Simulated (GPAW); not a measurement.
## The basis that the transmission of a Ag chain with one S atom in line needs

The cell holds 13 atoms: 12 Ag and 1 S. Cell: a = 9.000 Å, b = 9.000 Å, c = 33.803 Å, α = 90.0°, β = 90.0°, γ = 90.0°. Regions: left lead, 6 atoms (6 Ag); channel, 1 atom (1 S); right lead, 6 atoms (6 Ag). Vacuum lies along a and b. The structure is stacked along c, and the current runs across the ab planes.

| Quantity | Value |
| --- | --- |
| method | GPAW LCAO, PAW setups; Landauer transmission from Green's functions with principal layers (ASE), zero bias (and 1 further level or step) |
| program | GPAW 26.7.0 |
| settings of one run | DZP basis, PBE, grid spacing 0.2 Å, smearing width 0.1 eV, energies (-3, 3, 0.075) eV, broadening 0.0001 eV, 1×1×3 SCF mesh, 11 k-points along the leads, period 10.64 Å, temperature 300 K, bias (0.1, 0.2, 0.5, 1, 1.5, 2) V |
| cost | 6 runs, 14 min in all on 1 thread of Arm Neoverse N1, shared host (the runs of this entry) |
| notes | The geometry was built from estimated bond lengths and not relaxed, so the numbers describe this model structure. The currents use the zero-bias T(E) throughout, which holds only while the bias is small against the distance to the nearest feature. |
| conductance | 0.355 G₀ |
| transmission at the Fermi level, mean of the spins | 0.357 |
| thermopower | about 0 (under 1.5 μV/K) |

In the dzp basis the junction conducts 0.355 G₀ at 300 K, with T = 0.357 a spin at the Fermi level; the sz basis reaches that conductance within 10 %. At the Fermi level one eigenchannel carries the current (0.36).

[Hosts, paths, dates, database ids (printed as entryN), source tags and the programs' standing remarks are cut or masked in the printed files.]
